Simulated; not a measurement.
# SnS (puckered): band gap by G0W0 on PBE, part 2 of 2

Wanted: the gap of SnS (puckered) with a many-body correction, and the time that it takes.

PBE, then G0W0 on it, plane waves, PAW. Known limits of the many-body steps: finite bands, screening cutoff and k mesh; no spin-orbit coupling in G0W0.

So far. Step 2 (Bands along the symmetry lines): Over mesh and path the gap is 1.656 eV, from k = Γ to k = (0.000, 0.400, 0.000). The least direct gap found is 1.804 eV, at k = (0.400, 0.000, 0.000). On the 4×6×1 mesh alone the same run gives 1.805 eV, so that mesh misses an edge of PBE: 1.805 − 1.656 = +0.149 eV. The program's warnings for this run: xc potential rough in thin density.

## (3) The quasiparticle correction

G0W0 replaces the xc potential by a self-energy built once from the orbitals of the start. Levels are corrected in the window of bands that the input names, at points of the mesh.

This step: G0W0 on PBE, plane waves, PAW.

input.yaml reads:

```yaml
crystal:
  lattice:
    - [4.3844724248, 0.0, 0.0]
    - [0.0, 4.0558219107, 0.0]
    - [0.0, 0.0, 29.1]
  atoms:
    - { symbol: Sn, position: [0.1193307905, 0.25, 0.4494982383] }
    - { symbol: Sn, position: [0.6193307905, 0.75, 0.5505017617] }
    - { symbol: S, position: [0.5206692095, 0.75, 0.4625806183] }
    - { symbol: S, position: [0.0206692095, 0.25, 0.5374193817] }
  periodic: [true, true, false]
kpoints:
  mp_grid: { grid: [6, 6, 1] }
hamiltonian:
  xc: pbe
scf:
  occupations: { method: fixed }
  convergence: { dr2_threshold: 1.0e-10 }
gw:
  n_empty_bands: 1003
  ecut_chi: 90.0
  qp_bands: [v2, c2]
  qp_kpoints: band_edges
  screening: { model: contour_deformation }
```

Command:

```console
$ dft run input.yaml --threads 3 --pin off --max-ram 92160MiB --backend cuda --events-out ev --progress --plain --runs-dir out --devices 1 --max-vram 13GiB  # rebuilt from the run's record
```

Numbers of over 12 decimals in the logs are rounded to 6 here.

The program printed:

```text
GPUs: using 1 of 1 available (devices: 1).
[...]
GPU FFT provider: cuFFT
GPU libraries: cuBLAS 13.8.2, cuFFT 12.4.0, cuSOLVER 12.3.4
Crystal: 4 atoms, lattice volume = 517.475 Å³
Basis set: ecut = 420 eV, 10051 PW (Γ)
Bands: 24, of which v1, the nominal top of the filled ones, is band 20 counted from 1 (19 counted from 0)
Symmetry: 4 space group operations
[...]
k-points: 16 of 36 (time reversal used)
[...]
GPU buffer pool allocated for 180000 grid points (all kernels)
[...]
SCF iter   1: F=—  HF=-13854.192478 eV  |F-HF|=—  |Δ(HF+E_count)|=         —  Δρ=9.78e-4  dr2=1.29e-2  ethr=1.77e-3  ⟨swp⟩=7.3  Hψ=2012  notcnv=0  defer=29
[...]
SCF iter   9: F=-13854.191972 eV  HF=-13854.191972 eV  |F-HF|=3.64e-12  |Δ(HF+E_count)|=  2.53e-10  Δρ=7.85e-8  dr2=3.45e-11  ethr=1.00e-12  ⟨swp⟩=12.2  Hψ=1894  notcnv=0
SCF 1 converged in 9 iterations: F = -13854.191972 eV  dr2 = 3.45e-11
[...]
NSCF: frozen V_eff on 16 k-points, pencils in batches of 32, up to order 96
the band table was solved once the SCF had ended and its energy, with any forces and stress, was formed, with the checks that follow a solve (2431 applications of the Hamiltonian). They found nothing against the state; the energy, forces and stress were not computed again (output.eigenvalues in the input reference)
NSCF: frozen V_eff on 16 k-points
G₀W₀ screening: q 1/16
[... further progress lines ...]
SCF converged after 9 iterations
Free energy (F): -13854.191972 eV
[...]
Internal energy: -13854.191972 eV  (E = F + TS)
E sigma→0 (E₀):  -13854.191972 eV
Fermi energy:    -4.741976 eV
[...]
--- Band table (eV; the first three rows and the last of 16) ---
  k-point 0: bands = [... 16 lower, -7.5582, -6.2778, -6.1881, -4.7420, -2.9382, -1.4111 (-1.4111°), -0.9962, -0.7238]
  k-point 1: bands = [... 16 lower, -7.3495, -6.2434, -5.8095, -4.9111, -2.6997, -1.6034 (-1.6033°), -0.9945, -0.9557]
  k-point 2: bands = [... 16 lower, -6.8435, -6.2303, -5.3343, -5.2285, -2.9006, -2.0274, -1.6377, -1.5927]
  k-point 15: bands = [... 16 lower, -7.7808, -7.7808, -5.9878, -5.9878, -1.1716, -1.1716, -0.3747, -0.3747]
  ° read free of the cell's end (the report's vacuum.weakly_bound_levels)
--- G₀W₀: contour deformation, 6 samples at zero and on the imaginary axis and 1 off it, 36 q-points, 1003 empty bands' worth ---
  eigenvalues of the whole cell's RPA ε∞ on this k-mesh (on a slab, of 1 + 4πα/V) = 1.1761, 2.8997, 2.9047; static W/v taken at q = 0 is 0.551384
  bands read: the sum over 1023 bands ends inside a degenerate multiplet in 7 slots, whose members it reads at an even weight; the widest, k=3: bands 1023 to 1024 (counted from 1) at 1/2 each
  gw.qp_kpoints: band_edges: 11 of 16 stored k-points solved, in 1 pass; an edge of the gap read off the rows below is read off those points alone
    valence top: of the k-points left out ik 13 came nearest to being solved in a further pass, in band 20 (counted from 1, as in the quasiparticle table): it holds the edge there only if its correction is more favourable than any solved in that band by at least 0.433 eV; those differ by 0.135 eV
    conduction bottom: of the k-points left out ik 10 came nearest to being solved in a further pass, in band 21 (counted from 1, as in the quasiparticle table): it holds the edge there only if its correction is more favourable than any solved in that band by at least 0.574 eV; those differ by 0.062 eV
    ik  band        ε_KS         Σx   Σc(E_QP)       V_xc       Z   E_QP_lin       E_QP  E_QP is
     0    19     -6.1881   -16.6370     2.1828   -13.7901  0.6991    -6.8706    -6.8522  root
     0    20     -4.7420   -16.9122     1.3460   -14.9142  0.7253    -5.4063    -5.3939  root
     0    21     -2.9382    -5.6030    -2.9840    -8.9539  0.7716    -2.5679    -2.5714  root
     0    22     -1.4111    -6.3942    -3.7500   -10.5350  0.7528    -1.0158    -1.0204  root
     1    19     -5.8095   -16.4226     1.6136   -14.1565  0.7164    -6.4767    -6.4621  root
     1    20     -4.9111   -16.5960     1.3466   -14.5753  0.7251    -5.5990    -5.5852  root
     1    21     -2.6997    -5.7142    -3.0605    -9.1588  0.7687    -2.3117    -2.3157  root
     1    22     -1.6034    -7.8401    -3.6360   -11.9621  0.7414    -1.1088    -1.1174  root
     2    19     -5.3343   -15.6221     1.2496   -13.6530  0.7250    -6.0711    -6.0539  root
     2    20     -5.2285   -16.2229     1.1461   -14.4206  0.7301    -5.8968    -5.8845  root
     2    21     -2.9006    -7.4986    -3.2166   -11.1130  0.7608    -2.4989    -2.5027  root
     2    22     -2.0274    -6.0325    -3.2768    -9.7357  0.7595    -1.5954    -1.6011  root
     3    19     -5.3409   -15.0976     0.9301   -13.4666  0.7328    -6.0564    -6.0417  root
     3    20     -5.3409   -15.0976     0.9301   -13.4666  0.7328    -6.0564    -6.0417  root
     3    21     -2.8010    -8.2126    -3.0942   -11.7012  0.7565    -2.4027    -2.4065  root
     3    22     -2.8010    -8.2126    -3.0942   -11.7012  0.7565    -2.4027    -2.4065  root
     4    19     -5.6349   -16.7438     1.6616   -14.4609  0.7139    -6.2695    -6.2561  root
     4    20     -4.9955   -16.4248     1.3403   -14.4064  0.7248    -5.6879    -5.6736  root
     4    21     -2.6655    -5.8494    -3.0324    -9.2675  0.7681    -2.2757    -2.2797  root
     4    22     -1.7390    -7.7804    -3.5456   -11.7765  0.7460    -1.2813    -1.2885  root
     5    19     -5.3876   -16.9154     1.5086   -14.7772  0.7211    -6.0292    -6.0173  root
     5    20     -5.0405   -16.1836     1.2760   -14.2188  0.7260    -5.7440    -5.7293  root
     5    21     -2.4507    -5.9813    -3.1133    -9.4962  0.7652    -2.0445    -2.0491  root
     5    22     -2.0020    -7.8998    -3.5235   -11.9037  0.7515    -1.5149    -1.5215  root
     6    19     -5.7639   -15.6273     1.3388   -13.5857  0.7217    -6.4842    -6.4667  root
     6    20     -5.1587   -15.8744     1.1879   -13.9904  0.7277    -5.8695    -5.8548  root
     6    21     -2.5102    -7.3573    -3.2681   -11.0523  0.7593    -2.0785    -2.0833  root
     6    22     -2.1153    -8.2168    -3.3546   -12.0237  0.7468    -1.6570    -1.6630  root
     7    19     -5.5316   -15.7274     1.3030   -13.7178  0.7242    -6.2546    -6.2383  root
     7    20     -5.5316   -15.7274     1.3030   -13.7178  0.7242    -6.2546    -6.2383  root
     7    21     -2.5783    -7.6065    -3.2392   -11.2627  0.7566    -2.1568    -2.1613  root
     7    22     -2.5783    -7.6065    -3.2392   -11.2627  0.7566    -2.1568    -2.1613  root
     8    19     -5.4375   -15.3747     1.1789   -13.4857  0.7250    -6.1650    -6.1476  root
     8    20     -4.8251   -16.8392     1.1128   -15.1546  0.7290    -5.4054    -5.3968  root
     8    21     -2.8427    -7.6599    -3.2104   -11.2588  0.7623    -2.4506    -2.4542  root
     8    22     -2.0155    -6.4657    -3.2430   -10.1430  0.7569    -1.5753    -1.5812  root
     9    19     -5.4088   -16.0438     1.3042   -14.0882  0.7236    -6.0735    -6.0602  root
     9    20     -5.1280   -15.9021     1.1407   -14.0889  0.7287    -5.8139    -5.8005  root
     9    21     -2.3644    -7.3793    -3.2819   -11.0902  0.7584    -1.9304    -1.9354  root
     9    22     -1.8728    -8.4881    -3.4596   -12.4302  0.7456    -1.3832    -1.3904  root
    12    19     -5.0848   -15.3271     0.8195   -13.8885  0.7340    -5.7145    -5.7038  root
    12    20     -5.0848   -15.3271     0.8195   -13.8885  0.7340    -5.7145    -5.7038  root
    12    21     -2.6471    -8.7969    -3.0432   -12.2479  0.7544    -2.2353    -2.2393  root
    12    22     -2.6471    -8.7969    -3.0432   -12.2479  0.7544    -2.2353    -2.2393  root
```

It took 3.2 min on 1 × NVIDIA H100 80GB HBM3 (shared by 6 runs) with 3 threads of AMD EPYC 7R13 (Zen 3), shared host; peak memory 6.1 GiB.

Numbers from this step:

```
bands summed                                    : 1023
plane waves in the screening matrix             : 1009
q-points in the mesh                            : 36
G0W0 gap over the corrected points              : 2.822 eV
k of the valence top                            : 0, 0, 0
k of the conduction bottom                      : 0, 0, 0
starting gap on the mesh                        : 1.804 eV
Z at the valence top                            : 0.7253
Z at the conduction bottom                      : 0.7716
least direct G0W0 gap over the corrected points : 2.822 eV
```

Over 11 of 16 irreducible mesh points the G0W0 gap is 2.822 eV, direct, at k = Γ. The PBE gap of this run on the mesh is 1.804 eV. The two states that bound the G0W0 gap lie that far apart at the start, so the correction of the gap is 2.822 − 1.804 = +1.018 eV. The start of this run differs from the step before in mesh (4×6×1 and 6×6×1).

Labels follow the order of the start: v1 is the top filled band, c1 the lowest empty one; levels that stay degenerate share a row, the window can cut a multiplet, doubted levels are not marked in this list, bands outside the window were not corrected, and the list may be a part of the corrected levels. Levels before and after the correction, in eV, zero at the valence-band top of each column:

|  | conduction bottom | valence top |
| --- | --- | --- |
| Kohn-Sham | 1.80 | 0.00 |
| G0W0 | 2.82 | 0.00 |

|  | level | occupation | energy (eV) |
| --- | --- | --- | --- |
| Kohn-Sham | Γ v2 | 2 | -1.446 |
| Kohn-Sham | Γ v1 | 2 | 0.000 |
| Kohn-Sham | Γ c1 | 0 | 1.804 |
| Kohn-Sham | Γ c2 | 0 | 3.331 |
| G0W0 | Γ v2 | 2 | -1.458 |
| G0W0 | Γ v1 | 2 | 0.000 |
| G0W0 | Γ c1 | 0 | 2.822 |
| G0W0 | Γ c2 | 0 | 4.373 |

The parts of the quasiparticle energy for the two states that bound the G0W0 gap, in eV on the run's own scale (QP = start + Σx + Σc − Vxc, with Σc at the quasiparticle energy):

| edge | k | band | start | Σx | Σc | Vxc | Z | QP |
| --- | --- | --- | --- | --- | --- | --- | --- | --- |
| valence top | Γ | 20 | −4.742 | −16.912 | 1.346 | −14.914 | 0.725 | −5.394 |
| conduction bottom | Γ | 21 | −2.938 | −5.603 | −2.984 | −8.954 | 0.772 | −2.571 |

## (4) Spin-orbit coupling

This run has two-component orbitals with spin-orbit coupling.

This step: DFT, PBE with spin-orbit coupling, plane waves, PAW.

input.yaml, the sections that differ from step 3:

```yaml
kpoints:
  mp_grid: { grid: [4, 6, 1] }
  band_path:
    path:
      - [0.0, 0.0, 0.0]
      - [0.5, 0.0, 0.0]
      - [0.5, 0.5, 0.0]
      - [0.0, 0.5, 0.0]
      - [0.0, 0.4, 0.0]
      - [0.4, 0.0, 0.0]
    npoints: 1
scf:
  occupations: { method: fixed }
  n_extra_bands: 10
magnetization:
  noncollinear: true
  spin_orbit: true
output:
  eigenvalues: true
# crystal, hamiltonian: as in step 3
# gw: removed
```

The program printed:

```text
[...]
GPUs: using 1 of 1 available (devices: 1).
[...]
non-collinear run that drives no moment, with spin-orbit: no starting moment large enough to seed its density (crystal.atoms[].spin), no starting occupations that ask for one, no magnetisation constraint and no magnetic field, so the semilocal B_xc is pinned to zero
[...]
GPU FFT provider: cuFFT
GPU libraries: cuBLAS 13.8.2, cuFFT 12.4.0, cuSOLVER 12.3.4
Crystal: 4 atoms, lattice volume = 517.475 Å³
Basis set: ecut = 420 eV, 10051 PW (Γ)
Bands: 50, of which v1, the nominal top of the filled ones, is band 40 counted from 1 (39 counted from 0)
Symmetry: 4 space group operations + 4 with time reversal
[...]
k-points: 12 of 24 (time reversal used)
Projection manifold: j_resolved (fully-relativistic pseudo-atomic orbitals)
[...]
GPU buffer pool allocated for 180000 grid points (all kernels)
[...]
SCF iter   1: F=—  HF=-13859.361118 eV  |F-HF|=—  |Δ(HF+E_count)|=         —  Δρ=1.68e-2  dr2=3.32e0  dr2_m=0.00e0 (ungated)  ethr=3.10e-3  |M|=0.00e0 ∫|m|=0.00e0 μB  |m|>n=0.0e0 m-floor=0.0e0 τ_xc=0.0e0  β_m=0.30  ⟨swp⟩=7.1  Hψ=2745  notcnv=0  defer=70
[...]
spin=Noncollinear: Resta preconditioning applied to the charge; magnetization (m_x, m_y, m_z) channels mix plain (no charge-response kernel on spin).
SCF iter   2: F=—  HF=-13858.534064 eV  |F-HF|=—  |Δ(HF+E_count)|=   8.27e-1  Δρ=7.69e-3  dr2=3.69e-1  dr2_m=0.00e0 (ungated)  ethr=3.10e-3  |M|=0.00e0 ∫|m|=0.00e0 μB  |m|>n=0.0e0 m-floor=0.0e0 τ_xc=0.0e0  β_m=0.36  ⟨swp⟩=3.5  Hψ=1148  notcnv=0  defer=71
[...]
SCF iter   8: F=-13858.472211 eV  HF=-13858.472211 eV  |F-HF|=1.21e-8  |Δ(HF+E_count)|=   5.75e-7  Δρ=2.98e-6  dr2=3.77e-8  dr2_m=0.00e0 (ungated)  ethr=2.50e-10  |M|=0.00e0 ∫|m|=0.00e0 μB  |m|>n=0.0e0 m-floor=0.0e0 τ_xc=0.0e0  ⟨swp⟩=23.2  Hψ=4896  notcnv=0
SCF 1 converged in 8 iterations: F = -13858.472211 eV  dr2 = 3.77e-8
[...]
SCF converged after 8 iterations
Magnetization: |M| = 0.0000 μB,  M = (+0.0000, +0.0000, +0.0000) μB
Absolute magnetization: 0.0000 μB (∫|m|)
  site 0: m = (+0.0000, +0.0000, +0.0000) μB, |m| = 0.0000 μB  (R = 1.07 Å)
  site 1: m = (+0.0000, +0.0000, +0.0000) μB, |m| = 0.0000 μB  (R = 1.07 Å)
  site 2: m = (+0.0000, +0.0000, +0.0000) μB, |m| = 0.0000 μB  (R = 1.07 Å)
  site 3: m = (+0.0000, +0.0000, +0.0000) μB, |m| = 0.0000 μB  (R = 1.07 Å)
Free energy (F): -13858.472211 eV
[...]
Internal energy: -13858.472211 eV  (E = F + TS)
E sigma→0 (E₀):  -13858.472211 eV
Fermi energy:    -4.749236 eV
[...]
--- Band table (eV; the first three rows and the last of 12) ---
  k-point 0: bands = [... 36 lower, -6.1776, -6.1776, -4.7492, -4.7492, -2.9605, -2.9605, -1.4288 (-1.4288°), -1.4288 (-1.4288°), ... 6 higher]
  k-point 1: bands = [... 36 lower, -5.8798, -5.7685, -4.9204, -4.9138, -2.7335, -2.7263, -1.7176 (-1.7176°), -1.5249 (-1.5249°), ... 6 higher]
  k-point 2: bands = [... 36 lower, -5.3742, -5.3487, -5.2238, -5.2152, -2.9862, -2.8829, -2.0771, -2.0414, ... 6 higher]
  k-point 11: bands = [... 36 lower, -6.0187, -6.0187, -5.9703, -5.9703, -1.2721, -1.2721, -1.1358, -1.1358, ... 6 higher]
  ° read free of the cell's end (the report's vacuum.weakly_bound_levels)
```

The job ended after 8.7 s (1 × NVIDIA H100 80GB HBM3 (shared by 6 runs) with 3 threads; peak memory 1.1 GiB; 14 s of CPU time).

This step gave:

| Quantity | Value |
| --- | --- |
| gap | 1.579 eV |
| valence top at | Γ |
| conduction bottom at | k = (0.000, 0.400, 0.000) |
| least direct gap | 1.773 eV |
| cell height | 29.10 Å |
| thickness between outer atoms | 2.939 Å |
| ionisation potential (top face) | 4.749 eV |
| electron affinity (top face) | 3.170 eV |

Over mesh and listed points the gap is 1.579 eV, from k = Γ to k = (0.000, 0.400, 0.000). The least direct gap found is 1.773 eV, at k = (0.400, 0.000, 0.000). On the 4×6×1 mesh alone the same run gives 1.763 eV, so that mesh misses an edge of PBE+SOC: 1.763 − 1.579 = +0.184 eV. PBE+SOC against PBE: 1.579 − 1.656 = −0.077 eV, with the same mesh, set of files (read in its fully relativistic form for the spin-orbit run) and cutoff, and both edges at the same k points. The spin-orbit run sees mesh and listed points alone, so its gap is an upper bound: the coupling can move an edge off these points, the more so as this crystal has no centre of inversion, and the change over the zone, its sign included where it is small, is not known.

## (5) The runs together

Each gap is the least one over the points named; times are wall times on shared hosts, not benchmarks. A G0W0 time includes the run's own self-consistent start. Runs with listed points see these and the mesh alone, so an edge that moves elsewhere is missed. Rows marked * are further runs, not shown as steps, whose inputs differ from the G0W0 step on the same start in the columns given; solver thresholds can differ too.

| level | mesh | files, cutoff | bands summed, screening | points | gap (eV) | valence top | conduction bottom | least direct gap (eV) | time |
| --- | --- | --- | --- | --- | --- | --- | --- | --- | --- |
| PBE | 4×6×1 | soft_2 PAW, 420 eV | - | mesh and path | 1.656 | Γ | (0.000, 0.400, 0.000) | 1.804 | 9.3 s |
| PBE+SOC | 4×6×1 | soft_2 PAW, 420 eV | - | mesh and listed points | 1.579 | Γ | (0.000, 0.400, 0.000) | 1.773 | 8.7 s |
| G0W0@PBE* | 6×6×1 | soft_2 PAW, 420 eV | 435, 50 eV | 11 of 16 irreducible mesh points | 2.680 | (0.333, 0.000, 0.000) | Γ | 2.681 | 45 s |
| G0W0@PBE | 6×6×1 | soft_2 PAW, 420 eV | 1023, 90 eV | 11 of 16 irreducible mesh points | 2.822 | Γ | Γ | 2.822 | 3.2 min |

## (6) Outcome

* PBE gap over mesh and path: 1.656 eV, from k = Γ to k = (0.000, 0.400, 0.000)
* G0W0@PBE gap over 11 of 16 irreducible mesh points: 2.822 eV, direct, at k = Γ
* PBE+SOC gap over mesh and listed points: 1.579 eV
* GW settings: 6×6×1 mesh, 1003 empty bands, screening to 90 eV
* known limits: finite bands, screening cutoff and k mesh; no spin-orbit coupling in G0W0

Over 11 of 16 irreducible mesh points the G0W0 gap is 2.822 eV, direct, at k = Γ. The PBE gap of this run on the mesh is 1.804 eV. The two states that bound the G0W0 gap lie that far apart at the start, so the correction of the gap is 2.822 − 1.804 = +1.018 eV. The valence state moves by −5.394 − (−4.742) = −0.652 eV and the conduction state by −2.571 − (−2.938) = +0.367 eV, on the run's own scale; how far single levels stand from their limit in bands is not shown. Over mesh and path, PBE puts the conduction bottom at k = (0.000, 0.400, 0.000), where no G0W0 correction was computed. The G0W0 gap over the whole zone is therefore not known from this run; at its settings it can only be equal to or under the 2.822 eV found, and no correction is carried over from another point. For the start itself the gap is 1.656 eV over mesh and path and 1.804 eV on the mesh of the G0W0 run, in runs that differ in mesh (4×6×1 and 6×6×1). From 435 bands and 50 eV to 1023 bands and 90 eV the gap moves by 2.822 − 2.680 = +0.142 eV; bands and screening cutoff rise together, so their parts are not told apart. The states that bound the gap change along the series, so no limit is drawn and it is not known. PBE+SOC against PBE: 1.579 − 1.656 = −0.077 eV, with the same mesh, set of files (read in its fully relativistic form for the spin-orbit run) and cutoff, and both edges at the same k points. The spin-orbit run sees mesh and listed points alone, so its gap is an upper bound: the coupling can move an edge off these points, the more so as this crystal has no centre of inversion, and the change over the zone, its sign included where it is small, is not known. What spin-orbit coupling does to the G0W0 levels was not computed, so no sum with the G0W0 gap is formed. The G0W0 runs are scalar-relativistic. No pair of G0W0 runs that differ in the mesh alone is shown (6×6×1 is a supercell whose nearest images lie 24 Å apart), so the error from the mesh is not known here. G0W0 is shown with one set of atomic data (soft_2 PAW), so the error from the files is not known here.

[Paths, hosts, dates, memory and timing lines, banners, echoed tables and standing remarks are left out of the program output.]

[Logs are printed without paths, hosts, clocks, repeated set-up lines and the standing remarks that a program may print on its own settings, such as how far it seeks lower states.]

[Runs of the session that timed out or met a known fault of the program may be left out.]

[Cells called generated may have been cut or substituted from an entry of the Crystallography Open Database or the Materials Project.]

[Hosts, paths, dates, database ids (printed as entryN), source tags and the programs' standing remarks are cut or masked in the printed files.]
